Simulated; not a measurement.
# Simulated STM of V(100)-(2x1)-Bi surface alloy, part 4 of 4

Aim: Tersoff-Hamann images and vacuum spectra of V(100)-(2x1)-Bi surface alloy.

Plane-wave DFT, PBEsol, built-in PAW (the session's first sound run).

So far, work function, upper face (eV): step 2 (relaxing the slab, PBEsol) 3.69; step 3 (band densities for the images, PBEsol) 3.68; step 4 (another functional: hamiltonian.xc = "r2scan") 3.61; step 5 (another functional: hamiltonian.xc = "rpbe") 3.44.

## (7) Varying the input

Level of this step: plane-wave DFT, PBEsol, built-in PAW; Tersoff-Hamann images.

An input spoilt on purpose, to show how the run answers: it repeats the earlier run that gave the images with efield.amplitude to 1.5, and scf.max_iter set to 100; its output block differs too.

input.yaml

```yaml
crystal:
  lattice:
    - [6.04, 0.0, 0.0]
    - [0.0, 3.02, 0.0]
    - [0.0, 0.0, 23.34]
  atoms:
    - { symbol: V, position: [0.0, 0.0, 0.3641816624] }
    - { symbol: V, position: [0.5, 0.0, 0.3641816624] }
    - { symbol: V, position: [0.25, 0.5, 0.4288774636] }
    - { symbol: V, position: [0.75, 0.5, 0.4288774636] }
    - { symbol: V, position: [0.0, 0.0, 0.4861365956] }
    - { symbol: V, position: [0.5, 0.0, 0.4903000413] }
    - { symbol: V, position: [0.2366854773, 0.5, 0.5519677175] }
    - { symbol: V, position: [0.7633145227, 0.5, 0.5519677175] }
    - { symbol: V, position: [0.0, 0.0, 0.604042701] }
    - { symbol: Bi, position: [0.5, 0.0, 0.6334761409] }
kpoints:
  mp_grid: { grid: [10, 20, 1] }
hamiltonian:
  xc: pbesol
scf:
  occupations: { method: fermi_dirac, width: 0.05 }
  convergence: { dr2_threshold: 1.0e-09 }
  n_extra_bands: 22
  max_iter: 100
efield:
  axis: 3
  dipole_correction: true
  ramp_position: 0.97
  ramp_width: 0.06
  amplitude: 1.5
output:
  band_densities: [{ e_range: [-0.5, 0] }, { e_range: [0, 0.5] }]
  write_potential: true
  write_density: true
  volumetric_format: npy
```

The run is started by

```sh
> dft run input.yaml --threads 4 --pin off --max-ram 6144MiB --backend cpu --events-out ev --progress --plain --runs-dir out
```

Numbers of over 12 decimals in the logs are rounded to 6 here.

The log of the run:

```text
[...]
Crystal: 10 atoms, lattice volume = 425.740 Å³
Basis set: ecut = 420 eV, 8285 PW (Γ)
Bands: 88, of which v1, the nominal top of the filled ones, is band 66 counted from 1 (65 counted from 0)
Symmetry: 4 space group operations
[...]
k-points: 66 of 200
[...]
SCF iter   1: F=—  HF=-38225.975449 eV  |F-HF|=—  |Δ(HF+E_count)|=         —  Δρ=9.72e-2  dr2=3.06e2  ethr=3.10e-3  p=1.763 e·Å  D=7.49e-1 V/Å  ΔV_dip=-17.49 eV  dr2_dipole=1.97e1  V_vac-E_F(+/−)=17.96/7.79 eV  ⟨swp⟩=10.2  Hψ=33686  notcnv=0  defer=32
[...]
SCF iter  19: F=-38205.961361 eV  HF=-38205.961361 eV  |F-HF|=6.48e-10  |Δ(HF+E_count)|=  7.06e-10  Δρ=1.21e-7  dr2=7.18e-11  ethr=1.00e-12  p=1.568 e·Å  D=6.66e-1 V/Å  ΔV_dip=-15.55 eV  dr2_dipole=2.55e-12  V_vac-E_F(+/−)=12.71/0.97 eV  ⟨swp⟩=22.2  Hψ=32508  notcnv=0
WARN: efield: at this solve's end the planar-averaged density reaches 5.11e-4 e/Å³ inside the ramp window [0.9272, 0.1659] (bound 1e-5 e/Å³); the window's nearer edge stands 4.63 Å from this solve's nearest atom along the axis. Its free energy, forces, stress, dipole, levels and responses can be off, and this figure does not tell by how much. The cell may have no vacuum along `efield.axis`. A short vacuum, a low `basis.ecutwfc` or `basis.ecutrho_ratio` and negative occupations (`scf.occupations.method`) can put density there. See the manual's quickstart, § The vacuum guard
SCF 1 converged in 19 iterations: F = -38205.961361 eV  dr2 = 7.18e-11
[...]
SCF converged after 19 iterations
Free energy (F): -38205.961361 eV
[...]
Internal energy: -38205.875989 eV  (E = F + TS)
E sigma→0 (E₀):  -38205.918675 eV
Entropy (-TS):   -0.085372 eV (-8.537 meV/atom)
Fermi energy:    2.599809 eV
Dipole field:    D = 0.666260 V/Å  (p = 1.567570 e·Å, saw-weighted, corrected)
Work function:   not extracted (applied field tilts the vacuum); planar V_es + V_field profile in the machine report
[...]
Vacuum region:   at the solve's end the planar-averaged density reaches 5.11e-4 e/Å³ inside the ramp window [0.9272, 0.1659] (bound 1e-5 e/Å³)
[...]
--- Band table (eV; the first three rows and the last of 66) ---
  k-point 0: bands = [... 62 lower, 2.3183, 2.6653, 2.8315, 2.8445, 2.8557, 2.9053, 2.9669, 3.1403, ... 18 higher]
  k-point 1: bands = [... 62 lower, 2.2867, 2.6962, 2.7466, 2.8317, 2.8627, 2.8881, 2.9769, 3.1264, ... 18 higher]
  k-point 2: bands = [... 62 lower, 2.3606, 2.5191, 2.6982, 2.7974, 2.8778, 2.9460, 3.0142, 3.0592, ... 18 higher]
  k-point 65: bands = [... 62 lower, 1.8199, 1.9619, 2.1312, 2.1990, 2.3922, 2.8642, 2.9270, 2.9418, ... 18 higher]
--- Band densities, each state counted as filled ---
  window                                       electrons  max residual (eV)  cut levels
  e_range: [-0.5, 0]                            6.280000             4.5e-6           0
  e_range: [0, 0.5]                             8.130000             3.5e-4           0
```

Run time: 2.2 min. Hardware: 4 threads of Intel Xeon Platinum 8375C at 2.90GHz (Ice Lake), shared host; peak memory 2.9 GiB; 8.6 min of CPU time.

```csv
quantity,this run,earlier run,difference
dipole along the normal (e·Å),1.568,0.02494,1.5
decay constant at -0.5 V (Å⁻¹),1.627,1.160,0.47
"corrugation at -0.5 V, setpoint from 3 Å (Å)",0.5554,0.4295,0.13
decay constant at +0.5 V (Å⁻¹),1.557,1.051,0.51
"corrugation at +0.5 V, setpoint from 3 Å (Å)",0.2818,0.2797,0.0022
```

The applied field differs between the two, so the dipoles differ in any case.

Besides the dipole, what moves beyond 0.01 in its unit (for the dipole 0.5 % and 5e-5 e·Å, for corrugations under 0.1 Å a tenth of their size): decay constant at +0.5 V (+0.506 Å⁻¹), decay constant at -0.5 V (+0.467 Å⁻¹) and corrugation at -0.5 V, setpoint from 3 Å (+0.126 Å).

In so strong a field the program warns of density in the ramp of the sawtooth; these numbers are not the system's.

## (8) Outcome

- work function: 3.68 eV
- filled states, sample bias -0.1 V, setpoint the mean density at 3 Å: corrugation 0.24 Å, highest 1.5 Å off the nearest upper atom (V)
- filled states, sample bias -0.1 V, setpoint the mean density at 5 Å: corrugation 0.040 Å, highest over Bi
- filled states, sample bias -0.5 V, setpoint the mean density at 3 Å: corrugation 0.43 Å, highest over Bi
- filled states, sample bias -0.5 V, setpoint the mean density at 5 Å: corrugation 0.28 Å, highest over Bi
- filled states, sample bias -1 V, setpoint the mean density at 3 Å: corrugation 0.42 Å, highest over Bi
- filled states, sample bias -1 V, setpoint the mean density at 5 Å: corrugation 0.24 Å, highest over Bi
- empty states, sample bias +0.1 V, setpoint the mean density at 3 Å: corrugation 0.44 Å, highest 1.5 Å off the nearest upper atom (V)
- empty states, sample bias +0.1 V, setpoint the mean density at 5 Å: corrugation 0.27 Å, highest 0.8 Å off the nearest upper atom (V)
- empty states, sample bias +0.5 V, setpoint the mean density at 3 Å: corrugation 0.28 Å, highest over Bi
- empty states, sample bias +0.5 V, setpoint the mean density at 5 Å: corrugation 0.11 Å, highest over Bi
- empty states, sample bias +1 V, setpoint the mean density at 3 Å: corrugation 0.17 Å, highest over Bi
- empty states, sample bias +1 V, setpoint the mean density at 5 Å: corrugation 0.072 Å, highest over V

What this shows: The bright spots lie over a site between the upper atoms or, by bias and height, over Bi in the filled states and over a site between the upper atoms or, by bias and height, over a point to the side of V or, by bias and height, over Bi or, by bias and height, over V in the empty states, with corrugations from 0.040 to 0.44 Å. Between 3 and 5 Å the density falls as exp(−2κz) with κ from 0.96 to 1.16 Å⁻¹, so the current drops by a factor of 6.8 to 10 per ångström. Windows of 0.1 eV or less hold few states of the mesh, so their images are sensitive to sampling. The Tersoff-Hamann model takes an s-wave tip and leaves out forces between tip and sample. The in-plane cell was held at the value typed in, not relaxed. The main runs have no spin polarisation; a magnetic state could lie lower and would change these results. Spin-orbit coupling is left out, which matters for the bands of elements this heavy.

[Logs are printed without paths, hosts, clocks, repeated set-up lines and the standing remarks that a program may print on its own settings, such as how far it seeks lower states.]

[Hosts, paths, dates, database ids (printed as entryN), source tags and the programs' standing remarks are cut or masked in the printed files.]
